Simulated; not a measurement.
# BiN (built on the sites of a database entry of SbAs): cost and accuracy of phonon frequencies

Which level is worth its cost for the vibrations of BiN (built on the sites of a database entry of SbAs)?

Calculated with an electronic-structure code; DFT PBEsol, scalar-relativistic, plane waves, PAW, in the first sound run; inputs show where later runs differ.

This is a report of a sequence of runs, with most program output left out.

The structure was built from a prototype and need not be the compound's stable phase.

### 1. Starting point

Symmetry: R-3m, No. 166, trigonal system. Conventional cell: a = 3.822 Å, b = 3.822 Å, c = 10.290 Å, α = 90.00°, β = 90.00°, γ = 120.00°. Bi has 6 N at 2.79 Å nearest. Nearest to N lie 6 Bi at 2.79 Å. Farther neighbours and most contacts between anions are not listed.

### 2. Coarse relaxation

A rough relaxation comes first, because large forces or stress need no tight tolerances yet.

File input.yaml:

```yaml
crystal:
  lattice:
    - [1.91123, 1.10345, 3.43012]
    - [-1.91123, 1.10345, 3.43012]
    - [0.0, -2.20689, 3.43012]
  atoms:
    - { symbol: Bi, position: [0.5, 0.5, 0.5] }
    - { symbol: "N", position: [0.0, 0.0, 0.0] }
kpoints:
  mp_grid: { grid: [6, 6, 6] }
hamiltonian:
  xc: pbesol
scf:
  occupations: { method: gaussian, width: 0.1 }
output:
  forces: true
  stress: true
  eigenvalues: true
relax:
  adjacent_minimum: "off"
  f_tol: 0.05
  max_steps: 80
  cell: { stress_tol: 0.5 }
```

The run is started by

```console
$ dft run input.yaml --threads 8 --pin off --max-ram 14336MiB --backend cpu --events-out ev --progress --plain --runs-dir out
```

The job ended after 2 s (8 threads of Arm Neoverse V2, shared host; peak memory 0.34 GiB; 10 s of CPU time).

Step by step:

```csv
step,energy less that of the first step (eV),largest force component (eV/Å),pressure (GPa),volume (Å³)
1,0.0000,0.0000,-20.26,43.40
2,-0.5616,0.0000,-15.83,38.86
3,-0.8960,0.0000,-7.61,34.99
4,-0.9745,0.0000,1.21,32.56
5,-0.9748,0.0000,-0.30,32.91
6*,-0.9690,0.0000,-0.61,32.91
7,-0.9696,0.0000,0.00,32.77
8*,-0.9691,0.0000,-0.01,32.77
```

Relaxation steps marked * repeat the geometry before them on a plane-wave basis chosen anew for their cell, so energy and pressure can jump there.

Forces are held to the 12 operations that the run works with; a distortion that breaks them can't arise in this run.

```csv
cell as run,before,after,change
a (Å),4.079,3.592,-11.9 %
b (Å),4.079,3.592,-11.9 %
c (Å),4.079,3.592,-11.9 %
α (°),55.88,60.00,+7.4 %
β (°),55.88,60.00,+7.4 %
γ (°),55.88,60.00,+7.4 %
volume (Å³/atom),21.70,16.38,-24.5 %
```

Final coordinates:

```cif
data_structure
_symmetry_space_group_name_H-M 'P 1'
_symmetry_Int_Tables_number 1
_cell_length_a 3.5919
_cell_length_b 3.5919
_cell_length_c 3.5919
_cell_angle_alpha 59.997
_cell_angle_beta 59.997
_cell_angle_gamma 59.997
_cell_volume 32.77
loop_
_atom_site_label
_atom_site_type_symbol
_atom_site_fract_x
_atom_site_fract_y
_atom_site_fract_z
_atom_site_occupancy
Bi1 Bi 0.50000 0.50000 0.50000 1
N2 N 0.00000 0.00000 0.00000 1
```

Numbers from this step:

```yaml
pressure: -0.01321 GPa
gap_on_the_k_mesh: 1.059 eV
volume_per_atom: 16.38 Å³
direct_gap_on_mesh: 1.059 eV
```

In this step the volume went from 21.70 to 16.38 Å³/atom.

### 3. Relaxation, k-mesh 8×8×8

Harmonic phonons are second derivatives at a point where the forces vanish, and they are wanted at zero stress, so atoms and cell are relaxed first.

File input.yaml:

```yaml
crystal:
  lattice:
    - [1.7958918652, 1.0368600769, 2.9328692326]
    - [-1.7958918652, 1.0368600769, 2.9328692326]
    - [0.0, -2.0737158786, 2.932870744]
  atoms:
    - { symbol: Bi, position: [0.5, 0.5, 0.5] }
    - { symbol: "N", position: [0.0, 0.0, 0.0] }
kpoints:
  mp_grid: { grid: [8, 8, 8] }
hamiltonian:
  xc: pbesol
scf:
  occupations: { method: gaussian, width: 0.02 }
output:
  forces: true
  stress: true
  eigenvalues: true
  write_density: true
  write_potential: true
  elf: true
  volumetric_format: npy
relax:
  adjacent_minimum: "off"
  f_tol: 0.005
  max_steps: 80
  cell: { stress_tol: 0.05 }
```

Wall time 1.4 s (8 threads); peak memory 0.35 GiB; 7.6 s of CPU time.

Little changed from the start: no atom moved by 0.005 Å and no cell edge by 0.1 %.

This step gave:

- pressure: 0.005002 GPa
- gap on the k-mesh: 0.4924 eV
- volume per atom: 16.42 Å³
- direct gap on mesh: 0.4925 eV

Valence density in the ac plane of the cell as run, not the conventional one, at fractional y = 0.000, with atoms of N within 0.2 Å of it. It is the smooth field of the valence electrons, not physical close to the nuclei.

Ten even steps from '0' (0.1 e/Å³) to '9' (3.5 e/Å³), each cell a mean:
```
99620000000137
67521000000013
23320000000001
01110000000000
00000000000000
00000000000000
00000000000000
00000000000000
00000000000000
00000000000010
10000000001222
52100000001356
86200000001379
98510000000269
```
Columns run along a (3.6 Å), rows up along c (3.6 Å). Atoms in or near the plane, at fractional coordinates: N at (0.00, 0.00).

ELF in the ac plane of the cell as run, not the conventional one, at fractional y = 0.000, with atoms of N within 0.2 Å of it. It is the smooth field of the valence electrons, not physical close to the nuclei.

Values, 14 rows by 14 columns, each cell a mean:
```
0.33 0.43 0.72 0.79 0.61 0.33 0.16 0.11 0.12 0.18 0.40 0.69 0.79 0.65
0.71 0.69 0.77 0.80 0.65 0.39 0.20 0.13 0.12 0.14 0.24 0.49 0.71 0.79
0.79 0.80 0.81 0.78 0.64 0.40 0.21 0.15 0.15 0.15 0.17 0.28 0.49 0.69
0.60 0.69 0.71 0.67 0.53 0.34 0.20 0.16 0.17 0.17 0.16 0.17 0.24 0.40
0.29 0.39 0.44 0.43 0.35 0.24 0.16 0.14 0.16 0.18 0.17 0.15 0.14 0.18
0.14 0.19 0.23 0.24 0.21 0.17 0.13 0.11 0.13 0.16 0.17 0.15 0.12 0.12
0.10 0.12 0.15 0.16 0.16 0.13 0.11 0.10 0.11 0.14 0.16 0.15 0.13 0.11
0.12 0.11 0.13 0.15 0.16 0.15 0.12 0.11 0.13 0.16 0.20 0.21 0.20 0.16
0.22 0.16 0.14 0.15 0.18 0.17 0.15 0.13 0.17 0.24 0.34 0.40 0.39 0.33
0.47 0.31 0.19 0.16 0.17 0.18 0.16 0.16 0.21 0.35 0.53 0.64 0.65 0.61
0.74 0.60 0.38 0.21 0.16 0.15 0.15 0.16 0.24 0.43 0.67 0.78 0.80 0.79
0.77 0.78 0.65 0.38 0.19 0.14 0.13 0.15 0.23 0.44 0.71 0.81 0.77 0.72
0.48 0.72 0.78 0.60 0.31 0.16 0.11 0.12 0.19 0.39 0.69 0.80 0.69 0.43
0.13 0.48 0.77 0.74 0.47 0.22 0.12 0.10 0.14 0.29 0.60 0.79 0.71 0.33
```
Columns run along a (3.6 Å), rows up along c (3.6 Å). Atoms in or near the plane, at fractional coordinates: N at (0.00, 0.00).

Electrostatic potential energy in the ac plane of the cell as run, not the conventional one, at fractional y = 0.000, with atoms of N within 0.2 Å of it. With pseudopotentials it is smooth inside the atoms' cores, unlike the true potential.

Ten even steps from '_' (-44 eV) to '@' (15 eV), each cell a mean:
```
____::##@@@@@@@@@@@@@@@@**..
::::==##@@@@@@@@@@@@@@@@@@**
##**##%%@@@@@@@@@@@@@@@@@@@@
@@@@@@@@@@@@@@@@@@@@@@@@@@@@
@@@@@@@@@@@@@@@@@@@@@@@@@@@@
@@@@@@@@@@@@@@@@@@@@@@@@@@@@
@@@@@@@@@@@@@@@@@@@@@@@@@@@@
@@@@@@@@@@@@@@@@@@@@@@@@@@@@
@@@@@@@@@@@@@@@@@@@@@@@@@@@@
@@@@@@@@@@@@@@@@@@@@@@@@@@@@
@@@@@@@@@@@@@@@@@@@@@@%%####
==##@@@@@@@@@@@@@@@@@@##==::
__--##@@@@@@@@@@@@@@@@**::__
____==@@@@@@@@@@@@@@@@##::__
```
Columns run along a (3.6 Å; values clipped at the 3rd and 97th percentile), rows up along c (3.6 Å). Atoms in or near the plane, at fractional coordinates: N at (0.00, 0.00).

In this step the volume went from 16.38 to 16.42 Å³/atom.

### 4. Relaxation, k-mesh 10×10×10

The relaxation is repeated from its end, on the mesh and smearing that suit the cell and gap now reached.

input.yaml, the sections that differ from step 3:

```yaml
crystal:
  lattice:
    - [1.7973687696, 1.0377127691, 2.9350602915]
    - [-1.7973687696, 1.0377127691, 2.9350602915]
    - [0.0, -2.0754212598, 2.9350618041]
  atoms:
    - { symbol: Bi, position: [0.5, 0.5, 0.5] }
    - { symbol: "N", position: [0.0, 0.0, 0.0] }
kpoints:
  mp_grid: { grid: [10, 10, 10] }
output:
  forces: true
  stress: true
  eigenvalues: true
# hamiltonian, scf, relax: as in step 3
```

Wall time 1.8 s (8 threads); peak memory 0.39 GiB.

Little changed from the start: no atom moved by 0.005 Å and no cell edge by 0.1 %.

Numbers from this step:

```
pressure           : -0.003395 GPa
gap on the k-mesh  : 0.1870 eV
volume per atom    : 16.41 Å³
direct gap on mesh : 0.2134 eV
```

In this step the volume went from 16.42 to 16.41 Å³/atom.

### 5. Tight relaxation

Phonons need a cell at rest on their own settings, so the relaxation is repeated with tight tolerances on forces and stress on the k mesh and occupations of the first response run.

input.yaml, the sections that differ from step 4:

```yaml
crystal:
  lattice:
    - [1.7967504801, 1.037355799, 2.934085487]
    - [-1.7967504801, 1.037355799, 2.934085487]
    - [0.0, -2.0747073211, 2.9340869991]
  atoms:
    - { symbol: Bi, position: [0.5, 0.5, 0.5] }
    - { symbol: "N", position: [0.0, 0.0, 0.0] }
kpoints:
  mp_grid: { grid: [12, 12, 12] }
relax:
  adjacent_minimum: "off"
  f_tol: 0.001
  max_steps: 60
  cell: { stress_tol: 0.01 }
# hamiltonian, scf, output: as in step 4
```

It took 1.4 s on 8 threads; peak memory 0.35 GiB.

Little changed from the start: no atom moved by 0.005 Å and no cell edge by 0.1 %.

This step gave:

```
pressure           : -4.44e-4 GPa
gap on the k-mesh  : 0.1946 eV
volume per atom    : 16.40 Å³
direct gap on mesh : 0.3899 eV
```

The forces vanish by symmetry and the pressure is 0.000 GPa, within the tolerances set. The cell now holds 16.40 Å³/atom. Within 0.01 Å the structure now has space group Fm-3m, not the R-3m of the start.

### 6. Phonons at this level, cutoff 420 eV, level PBEsol, PAW

Phonons at the base level, against which the other rungs are read.

File input.yaml:

```yaml
crystal:
  lattice:
    - [1.7966649457, 1.0373064156, 2.9339410665]
    - [-1.7966649457, 1.0373064156, 2.9339410665]
    - [0.0, -2.0746085546, 2.9339425785]
  atoms:
    - { symbol: Bi, position: [0.5, 0.5, 0.5] }
    - { symbol: "N", position: [0.0, 0.0, 0.0] }
kpoints:
  mp_grid: { grid: [12, 12, 12] }
hamiltonian:
  xc: pbesol
scf:
  occupations: { method: gaussian, width: 0.02 }
output:
  eigenvalues: true
phonons:
  method: dfpt
  qmesh: [2, 2, 2]
  temperatures: { t_max: 1000, t_step: 50 }
  qpath:
    path:
      - [[0.0, 0.0, 0.0], [0.5, 0.5, 0.0], [0.625, 0.375, 0.0]]
      - [[0.375, 0.0, -0.375], [0.0, 0.0, 0.0], [0.5, 0.0, 0.0], [0.5, 0.25, -0.25], [0.5, 0.5, 0.0]]
    npoints: 10
```

Elapsed: 29 s, on 8 threads; peak memory 0.88 GiB; 3.5 min of CPU time.

This step gave:

- sum-rule residual before enforcement: 3.47e-5 eV/Å²
- lowest frequency on the path: -204.1 cm⁻¹
- point group: m-3m
- highest frequency on the path or at a solved wavevector: 404.3 cm⁻¹
- highest optical mode at the zone centre (no LO-TO term): -204.1 cm⁻¹
- lowest optical zone-centre mode: -204.1 cm⁻¹
- lowest mode on the q mesh (acoustic modes at Γ apart): -204.1 cm⁻¹

Without the LO-TO term. Patterns of degenerate modes are one choice out of their space. The modes at Γ (shares of kinetic energy by element, %) (negative means imaginary):

```csv
mode,frequency (cm⁻¹),symmetry,Bi %,N %
1,-204.1,T1u,6,94
2,-204.1,T1u,6,94
3,-204.1,T1u,6,94
4,0.0,acoustic,94,6
5,0.0,acoustic,94,6
6,0.0,acoustic,94,6
```

Displacements in mode 3 (-204.1 cm⁻¹), the largest set to 1:
```
Bi1  0.00 -0.07 -0.03
N2   0.03  1.00  0.42
```

Interpolated from a 2×2×2 q mesh, rough between the solved points, without the LO-TO term. The phonon branches at the labelled points (cm⁻¹):

```csv
point,branch 1,branch 2,branch 3,branch 4,branch 5,branch 6
Γ,-204,-204,-204,0,0,0
halfway,-47,-47,74,164,164,165
X,-144,-144,-140,94,94,152
halfway,-107,-101,-87,108,122,166
U,-22,54,88,171,214,218
jump to K,-22,54,88,171,214,218
halfway,-13,53,111,211,246,272
Γ,-204,-204,-204,0,0,0
halfway,-27,-27,103,193,193,251
L,60,60,159,333,333,404
halfway,51,71,132,263,277,325
W,51,51,75,185,212,212
halfway,-71,-70,-42,125,146,179
X,-144,-144,-140,94,94,152
```

Acoustic zeros apart, the lowest mode solved is imaginary, 204.1i cm⁻¹, so the energy falls along it.

### 7. Relaxation at the next level, cutoff 420 eV, k-mesh 12×12×12

LDA is the simplest rung. It overbinds, so a smaller cell is to be expected. The cell is relaxed at this level first, starting from the base cell; the level goes from PBEsol, PAW to LDA, PAW.

This step: DFT LDA, scalar-relativistic, plane waves, PAW.

input.yaml, the sections that differ from step 6:

```yaml
hamiltonian:
  xc: lda
output:
  forces: true
  stress: true
  eigenvalues: true
  write_density: true
  write_potential: true
  elf: true
  volumetric_format: npy
relax:
  adjacent_minimum: "off"
  f_tol: 0.001
  max_steps: 60
  cell: { stress_tol: 0.01 }
# crystal, kpoints, scf: as in step 6
# phonons: removed
```

The job ended after 2.4 s (8 threads; peak memory 0.35 GiB).

The steps of the relaxation:

```csv
step,energy less that of the first step (eV),largest force component (eV/Å),pressure (GPa),volume (Å³)
1,0.0000,0.0000,-2.95,32.81
2,0.0085,0.0000,5.65,31.03
3,-0.0077,0.0000,-0.18,32.17
4,-0.0078,0.0000,0.01,32.14
5*,-0.0064,0.0000,-0.06,32.14
6,-0.0065,0.0000,0.00,32.12
7*,-0.0065,0.0000,0.00,32.12
```

Relaxation steps marked * repeat the geometry before them on a plane-wave basis chosen anew for their cell, so energy and pressure can jump there. Relaxation step 2 was tried and not accepted.

The run keeps the 48 symmetry operations that it works with, so distortions that break them were not tested.

```csv
"conventional cell, symmetrised",before,after,change
a (Å),5.082,5.046,-0.7 %
b (Å),5.082,5.046,-0.7 %
c (Å),5.082,5.046,-0.7 %
volume (Å³/atom),16.40,16.06,-2.1 %
```

The relaxed structure:

```xyz
2
Lattice="1.7841 1.0300 2.9134 -1.7841 1.0300 2.9134 0.0000 -2.0601 2.9134" Properties=species:S:1:pos:R:3 pbc="T T T"
Bi    0.0000    0.0000    4.3700
N     0.0000    0.0000    0.0000
```

Numbers from this step:

- pressure: -9.43e-4 GPa
- gap on the k-mesh: 0.1948 eV
- volume per atom: 16.06 Å³
- direct gap on mesh: 0.3811 eV

ELF in the ac plane of the cell as run, not the conventional one, at fractional y = 0.000, with atoms of N within 0.2 Å of it. It is the smooth field of the valence electrons, not physical close to the nuclei.

Ten even steps from '0' (0.10) to '9' (0.81), each cell a mean:
```
34897300014897
88997410002589
99997410001258
78886310010124
24443200011001
01111000000000
00000000000000
00000000001110
10001100023443
52101100136777
97310000148999
99731000148998
58972000148984
05995100027983
```
Columns run along a (3.6 Å), rows up along c (3.6 Å). Atoms in or near the plane, at fractional coordinates: N at (0.00, 0.00).

Electrostatic potential energy in the ac plane of the cell as run, not the conventional one, at fractional y = 0.000, with atoms of N within 0.2 Å of it. With pseudopotentials it is smooth inside the atoms' cores, unlike the true potential.

Ten even steps from '_' (-44 eV) to '@' (15 eV), each cell a mean:
```
____::##@@@@@@@@@@@@@@@@**..
::::--##@@@@@@@@@@@@@@@@@@**
##**##%%@@@@@@@@@@@@@@@@@@@@
@@@@@@@@@@@@@@@@@@@@@@@@@@@@
@@@@@@@@@@@@@@@@@@@@@@@@@@@@
@@@@@@@@@@@@@@@@@@@@@@@@@@@@
@@@@@@@@@@@@@@@@@@@@@@@@@@@@
@@@@@@@@@@@@@@@@@@@@@@@@@@@@
@@@@@@@@@@@@@@@@@@@@@@@@@@@@
@@@@@@@@@@@@@@@@@@@@@@@@@@@@
@@@@@@@@@@@@@@@@@@@@@@%%####
==##@@@@@@@@@@@@@@@@@@##--::
__--##@@@@@@@@@@@@@@@@**::__
____==@@@@@@@@@@@@@@@@##::__
```
Columns run along a (3.6 Å; values clipped at the 3rd and 97th percentile), rows up along c (3.6 Å). Atoms in or near the plane, at fractional coordinates: N at (0.00, 0.00).

Valence density in the ac plane of the cell as run, not the conventional one, at fractional y = 0.000, with atoms of N within 0.2 Å of it. It is the smooth field of the valence electrons, not physical close to the nuclei.

Ten even steps from '_' (0.1 e/Å³) to '@' (3.5 e/Å³), each cell a mean:
```
@@@@**::______________..--##
**##++::..______________..--
::----::..________________..
__......____________________
____________________________
____________________________
____________________________
____________________________
____________________________
______________________....__
..__________________..::::::
++::..______________..--++**
%%**::______________..--##@@
@@%%++..______________::**@@
```
Columns run along a (3.6 Å), rows up along c (3.6 Å). Atoms in or near the plane, at fractional coordinates: N at (0.00, 0.00).

The volume is 16.06 Å³/atom, -2.1 % against the base level.

### 8. Phonons at this level, cutoff 420 eV, level LDA, PAW

Phonons at this level's own cell.

File input.yaml:

```yaml
crystal:
  lattice:
    - [1.7840641624, 1.0300313399, 2.913364077]
    - [-1.7840641624, 1.0300313399, 2.913364077]
    - [0.0, -2.0600584333, 2.9133655784]
  atoms:
    - { symbol: Bi, position: [0.5, 0.5, 0.5] }
    - { symbol: "N", position: [0.0, 0.0, 0.0] }
kpoints:
  mp_grid: { grid: [12, 12, 12] }
hamiltonian:
  xc: lda
scf:
  occupations: { method: gaussian, width: 0.02 }
output:
  eigenvalues: true
phonons:
  method: dfpt
  qmesh: [2, 2, 2]
  temperatures: { t_max: 1000, t_step: 50 }
  qpath:
    path:
      - [[0.0, 0.0, 0.0], [0.5, 0.5, 0.0], [0.625, 0.375, 0.0]]
      - [[0.375, 0.0, -0.375], [0.0, 0.0, 0.0], [0.5, 0.0, 0.0], [0.5, 0.25, -0.25], [0.5, 0.5, 0.0]]
    npoints: 10
```

Wall time 15 s (8 threads); peak memory 0.85 GiB.

Without the LO-TO term. Patterns of degenerate modes are one choice out of their space. Modes at Γ, with each element's share of the kinetic energy (negative means imaginary):

```csv
mode,frequency (cm⁻¹),symmetry,Bi %,N %
1,-206.3,T1u,6,94
2,-206.3,T1u,6,94
3,-206.3,T1u,6,94
4,0.0,acoustic,94,6
5,0.0,acoustic,94,6
6,0.0,acoustic,94,6
```

The highest optical mode at the zone centre (no LO-TO term) is -206.3 cm⁻¹, -2.2 cm⁻¹ against the base run, at a volume -2.1 % from the base.

### 9. Relaxation at the next level, cutoff 420 eV, k-mesh 12×12×12 (run 2)

PBE is the common GGA; it tends to give cells a little large. The cell is relaxed at this level first, starting from the base cell; the level goes from PBEsol, PAW to PBE, PAW.

This step: DFT PBE, scalar-relativistic, plane waves, PAW.

File input.yaml:

```yaml
crystal:
  lattice:
    - [1.7966649457, 1.0373064156, 2.9339410665]
    - [-1.7966649457, 1.0373064156, 2.9339410665]
    - [0.0, -2.0746085546, 2.9339425785]
  atoms:
    - { symbol: Bi, position: [0.5, 0.5, 0.5] }
    - { symbol: "N", position: [0.0, 0.0, 0.0] }
kpoints:
  mp_grid: { grid: [12, 12, 12] }
hamiltonian:
  xc: pbe
scf:
  occupations: { method: gaussian, width: 0.02 }
output:
  forces: true
  stress: true
  eigenvalues: true
relax:
  adjacent_minimum: "off"
  f_tol: 0.001
  max_steps: 60
  cell: { stress_tol: 0.01 }
```

It took 2.5 s on 8 threads; peak memory 0.36 GiB.

The steps of the relaxation:

```csv
step,energy less that of the first step (eV),largest force component (eV/Å),pressure (GPa),volume (Å³)
1,0.0000,0.0000,5.04,32.81
2,0.0287,0.0000,-6.41,36.01
3,-0.0160,0.0000,-0.44,34.14
4,-0.0164,0.0000,-0.01,34.03
5,-0.0164,0.0000,0.00,34.02
6*,-0.0189,0.0000,0.11,34.02
7,-0.0189,0.0000,0.00,34.05
8*,-0.0190,0.0000,0.00,34.05
```

Relaxation steps marked * repeat the geometry before them on a plane-wave basis chosen anew for their cell, so energy and pressure can jump there. Relaxation step 2 was tried and not accepted.

Forces are held to the 48 operations that the run works with; a distortion that breaks them can't arise in this run.

```csv
"conventional cell, symmetrised",before,after,change
a (Å),5.082,5.145,+1.3 %
b (Å),5.082,5.145,+1.3 %
c (Å),5.082,5.145,+1.3 %
volume (Å³/atom),16.40,17.03,+3.8 %
```

The relaxed structure:

```cif
data_structure
_symmetry_space_group_name_H-M 'P 1'
_symmetry_Int_Tables_number 1
_cell_length_a 3.6383
_cell_length_b 3.6383
_cell_length_c 3.6383
_cell_angle_alpha 60.000
_cell_angle_beta 60.000
_cell_angle_gamma 60.000
_cell_volume 34.05
loop_
_atom_site_label
_atom_site_type_symbol
_atom_site_fract_x
_atom_site_fract_y
_atom_site_fract_z
_atom_site_occupancy
Bi1 Bi 0.50000 0.50000 0.50000 1
N2 N 0.00000 0.00000 0.00000 1
```

The volume is 17.03 Å³/atom, +3.8 % against the base level.

[end of part 1 of 2]

[Logs are printed without paths, hosts, clocks, repeated set-up lines and the standing remarks that a program may print on its own settings, such as how far it seeks lower states.]

[Hosts, paths, dates, database ids (printed as entryN), source tags and the programs' standing remarks are cut or masked in the printed files.]
